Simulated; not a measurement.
## ZnSnN2: valence-band photoemission

What would valence photoemission of ZnSnN2 look like, and what sets its shape? Spin–orbit coupling is left out of the bands throughout.

Main program and level: unnamed code; DFT, PBE, plane-wave PAW, default files, scalar-relativistic, in the first sound run; inputs show where later runs differ.

## (1) Starting point

It takes space group Pna2_1 (No. 33, orthorhombic). The conventional cell has a = 5.854 Å, b = 6.737 Å, c = 5.481 Å, α = 90.00°, β = 90.00°, γ = 90.00°. Sn has 4 N at 2.06 to 2.08 Å nearest. Zn has 4 N at 2.05 to 2.07 Å nearest. N has 2 Zn at 2.05 Å and 2 Sn at 2.06 to 2.07 Å nearest. Nearest to N lie 2 Zn at 2.05 to 2.07 Å and 2 Sn at 2.07 to 2.08 Å. Farther neighbours and most contacts between anions are not listed.

## (2) Self-consistent run, DOS and bands

The base run gives the projected DOS, from which the spectra are built. The DOS is taken on a denser mesh than the density.

Input file input.yaml:

```yaml
crystal:
  lattice:
    - [5.8542731, 0.0, 0.0]
    - [0.0, 6.7374542, 0.0]
    - [0.0, 0.0, 5.48058331]
  atoms:
    - { symbol: Sn, position: [0.08840042, 0.12493736, 0.9992746] }
    - { symbol: Sn, position: [0.91159958, 0.87506264, 0.4992746] }
    - { symbol: Sn, position: [0.41159958, 0.62493736, 0.4992746] }
    - { symbol: Sn, position: [0.58840042, 0.37506264, 0.9992746] }
    - { symbol: Zn, position: [0.08306262, 0.62505475, 0.99881237] }
    - { symbol: Zn, position: [0.91693738, 0.37494525, 0.49881237] }
    - { symbol: Zn, position: [0.41693738, 0.12505475, 0.49881237] }
    - { symbol: Zn, position: [0.58306262, 0.87494525, 0.99881237] }
    - { symbol: "N", position: [0.07971582, 0.62421417, 0.37355931] }
    - { symbol: "N", position: [0.92028418, 0.37578583, 0.87355931] }
    - { symbol: "N", position: [0.42028418, 0.12421417, 0.87355931] }
    - { symbol: "N", position: [0.57971582, 0.87578583, 0.37355931] }
    - { symbol: "N", position: [0.08239595, 0.12563306, 0.37835473] }
    - { symbol: "N", position: [0.91760405, 0.87436694, 0.87835473] }
    - { symbol: "N", position: [0.41760405, 0.62563306, 0.87835473] }
    - { symbol: "N", position: [0.58239595, 0.37436694, 0.37835473] }
kpoints:
  mp_grid: { grid: [4, 4, 4] }
  band_path:
    path:
      - [0.0, 0.0, 0.0]
      - [0.5, 0.0, 0.0]
      - [0.5, 0.5, 0.0]
      - [0.0, 0.5, 0.0]
      - [0.0, 0.0, 0.0]
      - [0.0, 0.0, 0.5]
      - [0.5, 0.0, 0.5]
      - [0.5, 0.5, 0.5]
      - [0.0, 0.5, 0.5]
      - [0.0, 0.0, 0.5]
    npoints: 6
scf:
  occupations: { method: fermi_dirac, width: 0.02 }
  n_extra_bands: 36
hamiltonian:
  xc: pbe
  pseudopotentials: { kind: paw }
output:
  forces: true
  stress: true
  dos:
    projected: true
    de: 0.05
    e_range: [-28, 12]
    nscf_kmesh: { grid: [8, 6, 8] }
  fatbands: true
  write_density: true
  write_potential: true
  elf: true
  volumetric_format: npy
```

Run with:

```sh
$ dft run input.yaml --threads 4 --pin off --max-ram 8192MiB --backend cpu --events-out ev --progress --plain --runs-dir out
```

Numbers of over 12 decimals in the logs are rounded to 6 here.

The log of the run:

```text
scf.n_extra_bands = 36 over 72 filled bands (N_el = 144.0): the run solves 108 bands
Engine: dft, x86_64-unknown-linux-gnu
Pseudopotentials: kind: paw
Pseudopotential: Sn, paw, valence charge 14, recommended cutoff 420 eV (normal), Sn.paw
Pseudopotential: Zn, paw, valence charge 12, recommended cutoff 420 eV (normal), Zn.paw
Pseudopotential: N, paw, valence charge 5, recommended cutoff 420 eV (normal), N.paw
Functional definition: PBE
  parameter kappa = 0.804
  parameter beta = 0.066725
  exchange = pbe_x(kappa = kappa, mu = beta*pi^2/3)
  correlation = pbe_c(beta = beta)
Crystal: 16 atoms, lattice volume = 216.170 Å³
Basis set: ecut = 420 eV, 4231 PW (Γ), exchange–correlation on 80×96×80 points (8 copies of the dense FFT grid, shifted against one another)
Bands: 108, of which v1, the nominal top of the filled ones, is band 72 counted from 1 (71 counted from 0)
Symmetry: 4 space group operations
Space group: Pna21 (ITA 33), of the structure as read, at distance tolerance 6.0e-5 Å
k-points: 27 of 64 (time reversal used)
Non-local potential: Sn, projectors of the file, l = 0: 2, l = 1: 2, l = 2: 2, l = 3: 2
Non-local potential: Zn, projectors of the file, l = 0: 2, l = 1: 2, l = 2: 3, l = 3: 1
Non-local potential: N, projectors of the file, l = 0: 2, l = 1: 2, l = 2: 1
PAW form: soft (Blöchl's): semilocal exchange-correlation on the pseudo side does not see the compensation charge
PAW one-centre angular grid: Sn, 590 points (default); XC on 64 Gauss nodes
PAW one-centre angular grid: Zn, 590 points (default); XC on 64 Gauss nodes
PAW one-centre angular grid: N, 110 points (default); XC on 64 Gauss nodes
Initial density: superposition of atomic densities (neutral atoms: chi_scale 0, normalization atom), corrected by the library's trained network
Initial wavefunctions: pseudopotential atomic-orbital guess
Functional: x = pbe(κ = 0.804, μ = 0.219515), c = pbe(β = 0.066725)
SCF iter   1: F=—  HF=-40443.896215 eV  |F-HF|=—  |Δ(HF+E_count)|=         —  Δρ=1.28e-3  dr2=3.24e-3  ethr=1.77e-3  ⟨swp⟩=6.0  Hψ=13394  notcnv=0  defer=396
preconditioner: auto → Resta (q_TF=auto, 2.550 Å⁻¹)  ε∞=3.8  [insulator: Δε(μ)=0.201 eV  Ē_g=18.054 eV  σ=0.020 eV  W_gap=0.99  n_scr=64 (ndim 8)  ℏωp=30.3 eV  f_vac=0.010  D(μ)=0.02/eV (n_scr^D=0)  ε∞_Penn≈3.8]
SCF iter   2: F=—  HF=-40443.893807 eV  |F-HF|=—  |Δ(HF+E_count)|=   2.41e-3  Δρ=7.63e-4  dr2=9.18e-4  ethr=2.25e-6  ⟨swp⟩=2.6  Hψ=5481  notcnv=0  defer=746
SCF iter   3: F=—  HF=-40443.894199 eV  |F-HF|=—  |Δ(HF+E_count)|=   3.92e-4  Δρ=2.35e-4  dr2=1.15e-4  ethr=6.38e-7  ⟨swp⟩=2.0  Hψ=4047  notcnv=0  defer=746
SCF iter   4: F=—  HF=-40443.894265 eV  |F-HF|=—  |Δ(HF+E_count)|=   6.58e-5  Δρ=1.04e-4  dr2=1.52e-5  ethr=8.00e-8  ⟨swp⟩=2.0  Hψ=3325  notcnv=0  defer=746
SCF iter   5: F=—  HF=-40443.894250 eV  |F-HF|=—  |Δ(HF+E_count)|=   1.58e-5  Δρ=2.86e-5  dr2=1.13e-6  ethr=1.06e-8  ⟨swp⟩=2.0  Hψ=4081  notcnv=0  defer=746
SCF iter   6: F=—  HF=-40443.894249 eV  |F-HF|=—  |Δ(HF+E_count)|=   4.87e-7  Δρ=1.20e-5  dr2=2.29e-7  ethr=7.81e-10  ⟨swp⟩=2.0  Hψ=3324  notcnv=0  defer=746
SCF iter   7: F=-40443.894249 eV  HF=-40443.894249 eV  |F-HF|=5.02e-9  |Δ(HF+E_count)|=   7.28e-8  Δρ=2.45e-6  dr2=1.05e-8  ethr=6.94e-11  ⟨swp⟩=16.8  Hψ=25058  notcnv=0
SCF 1 converged in 7 iterations: F = -40443.894249 eV  dr2 = 1.05e-8
  greatest PAW one-centre occupation: 0.993 electrons in one spin orbital (limit 2), on the Sn atom at site 0 (counted from 0), in its partial waves of l = 2
NSCF: frozen V_eff on 55 k-points
NSCF: frozen V_eff on 100 k-points
SCF converged after 7 iterations
Free energy (F): -40443.894249 eV
Harris-Foulkes:  -40443.894249 eV  (|F-HF|=5.02e-9)
Internal energy: -40443.894203 eV  (E = F + TS)
E sigma→0 (E₀):  -40443.894226 eV
Entropy (-TS):   -0.000046 eV (-0.003 meV/atom)
Fermi energy:    9.885767 eV
--- Per-component energies (eV) ---
  E_band       = -5.278393
  E_kinetic    = 2314.288560
  E_local      = -11327.489309  (includes V_loc(G=0)·N_el)
  E_nonlocal   = 2707.842682
  E_hartree    = 5352.281003
  E_xc         = -2550.956175
  E_vxc        = -1194.451249  (∫ρ·V_xc dr)
  E_paw        = -24905.977577  (= ΣΔE_a)
  E_vpaw       = -3210.039233  (= ΣTr[D̂ρ^β])
  E_aug_tail   = -0.000711  (compensation charges beyond the density's cutoff)
  E_ewald      = -12033.882677
  E_smearing   = -0.000046  (= −TS)
  E_closure    = 0.000000  (closes the sum)
  Σ components = -40443.894249   (vs F -40443.894249, Δ=0.00e0)
--- Forces (eV/Å), atoms counted from 1 ---
  atom   1  Sn    -0.01324378     0.00009854     0.00829994
  atom   2  Sn     0.01324378    -0.00009854     0.00829994
  atom   3  Sn     0.01324378     0.00009854     0.00829994
  atom   4  Sn    -0.01324378    -0.00009854     0.00829994
  atom   5  Zn     0.00190755     0.00072236     0.00152860
  atom   6  Zn    -0.00190755    -0.00072236     0.00152860
  atom   7  Zn    -0.00190755     0.00072236     0.00152860
  atom   8  Zn     0.00190755    -0.00072236     0.00152860
  atom   9  N     -0.05540771    -0.09018217    -0.07594557
  atom  10  N      0.05540771     0.09018217    -0.07594557
  atom  11  N      0.05540771    -0.09018217    -0.07594557
  atom  12  N     -0.05540771     0.09018217    -0.07594557
  atom  13  N      0.04927210     0.09395291     0.06610778
  atom  14  N     -0.04927210    -0.09395291     0.06610778
  atom  15  N     -0.04927210     0.09395291     0.06610778
  atom  16  N      0.04927210    -0.09395291     0.06610778
  max |Σ_I F_I| component: 3.70e-5 eV/Å
--- Stress (GPa, compression-positive) ---
        4.210587      -0.000000       0.000000
       -0.000000       4.246012      -0.000000
        0.000000      -0.000000       4.305373
  P = ⅓ Tr σ = 4.2540 GPa (42.540 kbar)
--- Band table (eV; the first three rows and the last of 27) ---
  k-point 0: bands = [... 68 lower, 8.9995, 9.7022, 9.7401, 9.7795, 9.9888, 12.5882, 13.4710, 14.0827, ... 32 higher]
  k-point 1: bands = [... 68 lower, 9.0469, 9.0845, 9.6084, 9.6413, 11.3415, 12.5838, 12.9171, 14.0034, ... 32 higher]
  k-point 2: bands = [... 68 lower, 9.3018, 9.3018, 9.3351, 9.3351, 12.3357, 12.3357, 13.1783, 13.1783, ... 32 higher]
  k-point 26: bands = [... 68 lower, 8.4372, 8.4372, 8.6277, 8.6277, 13.4565, 13.4565, 13.4856, 13.4856, ... 32 higher]
```

Wall time 1.8 min (4 threads of AMD EPYC 7B13 (Zen 3), shared host); peak memory 1.9 GiB; 7.3 min of CPU time.

Numbers from this step:

```
free energy                                    : -40443.8942 eV
Fermi energy                                   : 9.886 eV
symmetry operations                            : 4
pressure                                       : 4.254 GPa
gap on the k-mesh                              : 0.2093 eV
zero of energy                                 : valence-band maximum
share of occupied states in no projected shell : 0.0067 of the occupied states in the window
gap on the path                                : 0.2093 eV
least direct gap on the path                   : 0.2093 eV
valence top on path                            : 0 eV
```

The electronic bands at the labelled points (eV, zero at the valence-band maximum; v1 is the highest filled band, c1 the lowest empty one):

```tsv
point	v4	v3	v2	v1	c1	c2	c3	c4
Γ	-0.78	-0.08	-0.04	0.00	0.21	2.81	3.69	4.30
halfway	-1.05	-0.71	-0.20	-0.12	1.43	3.34	3.38	4.43
X	-0.63	-0.63	-0.38	-0.38	2.55	2.55	3.83	3.83
halfway	-0.69	-0.69	-0.64	-0.64	2.83	2.83	3.81	3.81
S	-0.83	-0.83	-0.82	-0.82	3.12	3.12	3.74	3.74
halfway	-0.65	-0.65	-0.43	-0.43	2.54	2.54	4.33	4.33
Y	-0.58	-0.58	-0.41	-0.41	2.32	2.32	4.62	4.62
halfway	-0.98	-0.80	-0.17	-0.14	1.26	3.06	3.82	4.59
Γ	-0.78	-0.08	-0.04	0.00	0.21	2.81	3.69	4.30
halfway	-0.73	-0.69	-0.17	-0.14	1.56	2.80	3.14	4.22
Z	-0.48	-0.48	-0.44	-0.44	2.56	2.56	3.40	3.40
halfway	-1.03	-1.03	-0.62	-0.62	3.02	3.02	3.42	3.42
U	-0.97	-0.97	-0.97	-0.97	3.18	3.18	3.18	3.18
halfway	-1.24	-1.24	-1.10	-1.10	3.40	3.40	3.42	3.42
R	-1.34	-1.34	-1.15	-1.15	3.68	3.68	3.71	3.71
halfway	-1.13	-1.13	-0.89	-0.89	3.32	3.32	4.01	4.01
T	-1.04	-1.04	-0.89	-0.89	3.31	3.31	4.11	4.11
halfway	-0.86	-0.86	-0.62	-0.62	2.94	2.94	3.80	3.80
Z	-0.48	-0.48	-0.44	-0.44	2.56	2.56	3.40	3.40
```

Of the projections kept (Sn s, Sn p, Zn s, Zn d, N s, N p, not projected), the largest for each band there; the rest of the weight can lie on other orbitals:

```tsv
point	v4	v3	v2	v1	c1	c2	c3	c4
Γ	N p 0.83	N p 0.85	N p 0.87	N p 0.87	N s 0.38	Sn s 0.33	Sn s 0.37	Sn p 0.39
X	N p 0.84	N p 0.84	N p 0.86	N p 0.86	N p 0.37	N p 0.37	Sn s 0.31	Sn s 0.31
S	N p 0.79	N p 0.79	N p 0.82	N p 0.82	N p 0.38	N p 0.38	N p 0.35	N p 0.35
Y	N p 0.81	N p 0.81	N p 0.85	N p 0.85	N p 0.40	N p 0.40	N p 0.35	N p 0.35
Γ	N p 0.83	N p 0.85	N p 0.87	N p 0.87	N s 0.38	Sn s 0.33	Sn s 0.37	Sn p 0.39
Z	N p 0.84	N p 0.84	N p 0.85	N p 0.85	N p 0.30	N p 0.30	Sn p 0.40	Sn p 0.40
```

The DOS has structure finer than the step of the table below, so its rows give means over 1 eV, whole bins alone (the curve runs from -22.5 to 12.1 eV). Peaks (eV: height): total -21.0: 95.1, -20.7: 160, -13.1: 21.9, -5.6: 47.3; Zn 3d -5.6: 38.0, -5.1: 39.9; N 2p -2.1: 8.19, -1.5: 12.4, -1.3: 10.8, -0.8: 12.6; Sn 5p -13.1: 3.51, 6.1: 3.50, 6.4: 3.47, 8.3: 4.55; Sn 5s -14.7: 1.13, -6.9: 2.71, 3.0: 2.16, 6.1: 1.35.

* holds the states left over by the projection beside any projected weight of its own. The DOS by E, zero at the valence-band maximum; means over each step; 7 of 9 lines; values in states/eV/cell:

```tsv
E (eV)	total	Zn 3d	N 2p	Sn 5p	Sn 5s	Zn 4s	N 2s
-22	0	0	0	0	0	0	0
-21	40.0	0.00345	0.260	0.0422	0.0107	0.0135	0.400
-20	0	0	0	0	0	0	0
-19	0	0	0	0	0	0	0
-18	0	0	0	0	0	0	0
-17	0	0	0	0	0	0	0
-16	0.0876	8.5e-5	0.00102	0.00212	0.0223	0.0149	0.0466
-15	3.18	0.0261	0.0713	0.273	0.695	0.219	1.85
-14	4.74	0.0763	0.0720	0.710	0.497	0.161	3.09
-13	7.99	0.176	0.0171	1.36	0.0630	0.227	5.84
-12	0	0	0	0	0	0	0
-11	0	0	0	0	0	0	0
-10	0	0	0	0	0	0	0
-9	0	0	0	0	0	0	0
-8	0.0510	0.00381	0.0241	0.00215	0.0192	1.3e-4	0.00140
-7	6.82	1.39	2.81	0.316	1.81	0.0607	0.406
-6	15.6	10.9	3.24	0.684	0.243	0.327	0.101
-5	25.7	21.2	2.94	0.480	0.409	0.351	0.198
-4	8.24	2.43	3.77	0.829	0.180	0.624	0.315
-3	8.90	1.16	5.63	1.15	0.111	0.377	0.295
-2	9.93	1.07	7.23	0.736	0.0801	0.128	0.349
-1	11.1	1.17	8.94	0.319	0.0387	0.0449	0.174
0	1.73	0.172	1.47	0.0174	9.7e-4	0.00112	0.00966
1	0.134	0.00247	0.0526	0.00266	0.0244	0.0194	0.0283
2	0.787	0.00764	0.306	0.0523	0.170	0.0758	0.142
3	3.79	0.0142	1.16	0.684	0.989	0.127	0.546
4	4.73	0.0196	1.07	1.54	0.752	0.249	0.669
5	6.10	0.0295	1.20	2.39	0.504	0.382	0.613
6	6.74	0.0250	1.64	2.34	0.701	0.510	0.215
7	6.74	0.0164	1.47	2.09	0.303	1.21	0.136
8	9.28	0.0136	1.75	2.90	0.178	1.75	0.118
9	7.33	0.00934	0.678	1.51	0.0380	0.589	0.0676
10	7.86	0.00800	0.450	0.989	0.0280	0.200	0.0413
11	5.88	0.00417	0.277	0.596	0.0198	0.0712	0.0304
```

Sums over each group's atoms; a table of it gives point samples, which can step over narrow peaks. DOS of the group against E, zero at the valence-band maximum; 7 of 9 lines; values in states/eV:

```tsv
E (eV)	Zn5: Zn 3d	N13: N 2p	N9: N 2p	Sn1: Sn 5p	Sn1: Sn 5s	Zn5: Zn 4s	N9: N 2s
-16	0	0	0	0	0	0	0
-14	0.103	0.0557	0.0498	0.962	0.726	0.210	2.41
-12	0	0	0	0	0	0	0
-10	0	0	0	0	0	0	0
-8	0	0	0	0	0	0	0
-6	4.42	0.881	1.13	0.593	0.103	0.292	0.0268
-4	2.18	1.89	1.90	0.773	0.173	0.689	0.164
-2	1.09	3.83	3.34	0.780	0.0791	0.132	0.179
0	0.0612	0.271	0.269	0.00245	6.9e-5	1.0e-4	0.00117
2	0.00776	0.139	0.150	0.0422	0.153	0.0760	0.0667
4	0.0148	0.485	0.474	1.11	0.723	0.173	0.269
6	0.0272	0.778	0.991	2.40	0.817	0.515	0.0878
8	0.0125	1.11	0.691	3.24	0.183	1.56	0.0567
10	0.00909	0.214	0.307	1.19	0.0308	0.203	0.0250
```

Simulated valence spectra by photon energy, shown to 13 eV, since a deeper line would dwarf them at some energies; the 100 % can be that line's tail at the edge; this run's widths, added to any smearing of the DOS itself: Gaussian 0.35 eV, Lorentzian 0.05 eV. Intensity against binding energy, zero at the valence-band maximum; values in % of the maximum within 13 eV:

```tsv
binding energy (eV)	21.2 eV	150 eV	900 eV	1486.7 eV	5414.7 eV
-1.0	0.410	0.0541	0.0533	0.0596	0.107
-0.5	0.783	0.0858	0.0791	0.0875	0.152
0.0	9.43	0.698	0.539	0.576	0.793
0.5	58.8	4.32	3.27	3.48	4.98
1.0	90.8	6.94	5.35	5.77	9.59
1.5	99.0	7.54	6.09	6.84	13.7
2.0	74.7	6.26	5.45	6.35	15.2
2.5	63.2	5.57	5.15	6.23	17.3
3.0	61.3	6.07	5.88	7.17	21.1
3.5	47.3	6.68	6.72	7.94	21.4
4.0	41.8	9.07	9.25	10.5	24.3
4.5	39.1	18.3	18.6	19.7	33.6
5.0	56.0	77.5	77.8	78.1	83.0
5.5	93.8	97.3	97.0	97.1	97.9
6.0	34.1	21.3	21.3	21.9	29.4
6.5	23.5	7.28	7.83	9.18	29.1
7.0	36.8	6.48	7.65	10.4	52.0
7.5	9.26	1.31	1.63	2.37	14.1
8.0	0.538	0.190	0.215	0.253	0.723
8.5	0.274	0.119	0.139	0.161	0.373
9.0	0.185	0.0866	0.106	0.125	0.276
9.5	0.137	0.0676	0.0889	0.107	0.237
10.0	0.108	0.0557	0.0796	0.0991	0.226
10.5	0.0878	0.0487	0.0762	0.0982	0.234
11.0	0.0733	0.0456	0.0786	0.105	0.266
11.5	-	0.0478	0.0901	0.125	0.338
12.0	-	0.0617	0.124	0.178	0.518
12.5	-	0.142	0.286	0.423	1.31
```

Maxima picked by a test of local sharpness, so broad peaks and shoulders can be missing; peaks within 0.45 eV of a curve's cut are left out. Valence peaks, by row:

```tsv
photon energy (eV)	binding energy (eV)	height (% of the maximum within 13 eV)	main shell	its share (%)
21.2	6.939	37.14	N 2p	91.91
21.2	5.589	96.46	N 2p	60.39
21.2	4.239	43.39	N 2p	86.12
21.2	2.639	65.01	N 2p	94.29
21.2	1.439	100	N 2p	97.12
21.2	0.8392	96.23	N 2p	97.56
150	20.84	16.55	Sn 4d	96.13
150	13.24	9.551	N 2s	85.45
150	6.689	8.575	Zn 3d	82.15
150	5.289	100	Zn 3d	98.48
150	1.489	7.584	Zn 3d	53.31
150	0.8392	7.351	Zn 3d	55.27
900	20.79	481	Sn 4d	99.87
900	14.64	4.758	N 2s	65.48
900	13.24	18.88	N 2s	67.31
900	6.689	9.408	Zn 3d	74.94
900	5.289	100	Zn 3d	98.56
900	1.489	6.114	Zn 3d	66.18
900	0.8392	5.617	Zn 3d	72.39
1487	20.79	756.3	Sn 4d	99.88
1487	14.64	7.626	N 2s	58.61
1487	13.24	28.3	N 2s	64.42
1487	6.739	11.5	Zn 3d	58.87
1487	5.289	100	Zn 3d	97.57
1487	2.139	6.574	Zn 3d	54.52
1487	1.489	6.865	Zn 3d	58.35
5415	20.79	1728	Sn 4d	99.82
5415	14.69	36.69	Sn 5s	46.79
5415	13.89	44.15	N 2s	43.78
5415	13.24	91.71	N 2s	56.85
5415	6.989	52.36	Sn 5s	79.08
5415	5.239	100	Zn 3d	85.37
5415	3.189	21.81	Sn 5p	40.52
```

The intensity has structure finer than the step of the table below, so its rows give means over 1 eV, whole bins alone (the curve runs from -22.5 to 1.39 eV). Peaks (eV: height): Zn L-alpha -5.3: 99.9; N K -6.9: 33.8, -5.6: 55.9, -1.4: 100.0; N K, E along x -7.1: 32.2, -5.6: 59.1, -0.9: 95.0; N K, E along y -5.6: 53.4, -1.3: 98.0; N K, E along z -6.9: 38.7, -5.6: 55.1, -1.4: 112.

Shapes are the site's partial DOS without matrix elements, which overweights lines from ligand s bands. Intensity against emission energy less the core level's binding energy, zero at the valence-band maximum; means over each step; values in % of the unpolarised maximum:

```tsv
emission energy less the core level's binding energy (eV)	Zn L-alpha	N K	N K, E along x	N K, E along y	N K, E along z
-22	0.0804	0.106	0.0982	0.115	0.106
-21	0.0993	2.47	2.48	2.48	2.45
-20	0.105	0.331	0.358	0.306	0.327
-19	0.119	0.0500	0.0506	0.0496	0.0498
-18	0.140	0.0449	0.0449	0.0449	0.0448
-17	0.169	0.0504	0.0501	0.0507	0.0504
-16	0.222	0.102	0.0935	0.112	0.101
-15	0.385	0.756	0.684	0.826	0.759
-14	0.742	0.872	0.905	0.811	0.899
-13	0.944	0.300	0.302	0.290	0.309
-12	0.572	0.123	0.124	0.122	0.123
-11	0.686	0.158	0.159	0.156	0.158
-10	0.998	0.230	0.233	0.226	0.231
-9	1.67	0.405	0.417	0.392	0.407
-8	3.73	2.90	3.71	2.37	2.63
-7	12.6	27.2	26.6	26.0	29.1
-6	54.3	35.1	34.3	36.3	34.8
-5	79.4	36.2	37.2	36.0	35.4
-4	23.5	41.8	41.8	41.8	41.7
-3	9.80	60.5	65.7	60.2	55.6
-2	7.11	80.6	75.9	83.0	82.8
-1	5.84	91.6	88.4	90.2	96.1
0	2.41	21.7	22.6	23.3	19.0
```

Sums over each group's atoms; left-over states aren't shared out by site. Site centres, by row:

```tsv
group	element	shell	occupied states	centre of occupied part (eV)	centre up to the window's top (eV)
Sn1	Sn	5s	4.177	-8.692	-2.365
Sn1	Sn	5p	6.92	-7.227	2.532
Sn1	Sn	4d	39.94	-20.64	-20.61
Zn5	Zn	4s	2.547	-6.708	2.618
Zn5	Zn	3d	39.82	-5.063	-5.02
N9	N	2s	6.534	-12.57	-9.668
N9	N	2p	18.23	-3.203	-1.131
N13	N	2s	6.536	-12.57	-9.661
N13	N	2p	18.24	-3.188	-1.107
```

Shapes are the site's partial DOS without matrix elements, which overweights lines from ligand s bands. Emission peaks, by row:

```tsv
line	energy (eV)	height (%)
Zn L-alpha	-5.339	100
N K	-6.939	33.84
N K	-5.589	55.93
N K	-1.389	100
N K, E along x	-7.089	32.41
N K, E along x	-5.589	59.37
N K, E along x	-2.689	74.54
N K, E along x	-1.439	89.66
N K, E along x	-0.8892	95.16
N K, E along y	-6.789	33.03
N K, E along y	-5.589	53.4
N K, E along y	-1.339	98.08
N K, E along z	-6.939	38.79
N K, E along z	-5.639	55.21
N K, E along z	-2.989	57.25
N K, E along z	-1.439	112.5
```

The broadened DOS, unweighted empty DOS has structure finer than the step of the table below, so its rows give means over 0.5 eV, whole bins alone (the curve runs from -0.964 to 11.4 eV). Peaks (eV: height): 4.64: 6.83, 6.24: 8.27, 8.14: 9.30, 9.24: 8.87.

Broadened DOS, unweighted empty DOS against E, zero at the valence-band maximum; means over each step:

```tsv
E (eV)	broadened DOS, unweighted empty DOS (states/eV/cell)
-0.5	0
0.0	0.00104
0.5	0.0223
1.0	0.131
1.5	0.358
2.0	0.777
2.5	1.93
3.0	4.30
3.5	3.90
4.0	4.47
4.5	6.46
5.0	6.16
5.5	4.76
6.0	6.91
6.5	7.35
7.0	6.61
7.5	8.79
8.0	9.15
8.5	6.99
9.0	7.63
9.5	8.41
10.0	8.19
10.5	7.02
11.0	5.73
```

ELF in the ac plane at fractional y = 0.124, with atoms of Sn and Zn and N within 0.2 Å of it. It is the smooth field of the valence electrons, not physical close to the nuclei.

Ten even steps from '0' (0.00) to '9' (0.80), each cell a mean:
```
1002598897300123
3223793397300112
2323798897200011
1112479974100000
0001122221000000
3432110012100012
8995200012100136
9799300011100159
7179421121100159
9799522211000148
8886310000000036
3332210000000023
2012234432100123
0001379985200123
```
Columns run along a (5.9 Å), rows up along c (5.5 Å). Atoms in or near the plane, at fractional coordinates: Sn at (0.09, 0.00), Zn at (0.42, 0.50), N at (0.42, 0.87), N at (0.08, 0.38).

Electrostatic potential energy in the ac plane at fractional y = 0.124, with atoms of Sn and Zn and N within 0.2 Å of it. With pseudopotentials it is smooth inside the atoms' cores, unlike the true potential.

Ten even steps from '0' (-38 eV) to '9' (14 eV), each cell a mean:
```
9996761169999985
5666730049999987
7778961169999998
9999998899999999
9999987789999999
9999842358999999
8889730037999999
3138731147999998
1006864469999998
4138998899999999
8789999999999999
6667899999999998
7986799999999986
9997788899999975
```
Columns run along a (5.9 Å; values clipped at the 3rd and 97th percentile), rows up along c (5.5 Å). Atoms in or near the plane, at fractional coordinates: Sn at (0.09, 0.00), Zn at (0.42, 0.50), N at (0.42, 0.87), N at (0.08, 0.38).

(Continued in part 2 of 3.)

[Logs are printed without paths, hosts, clocks, repeated set-up lines and the standing remarks that a program may print on its own settings, such as how far it seeks lower states.]

[Hosts, paths, dates, database ids (printed as entryN), source tags and the programs' standing remarks are cut or masked in the printed files.]

[Maps of the electrostatic potential energy from the program leave out the sawtooth potential of an applied field or a dipole correction, so their vacuum need not be flat; work functions include it.]

[Peak lists hold at most the 14 tallest peaks of each spectrum; further lines can be left out.]
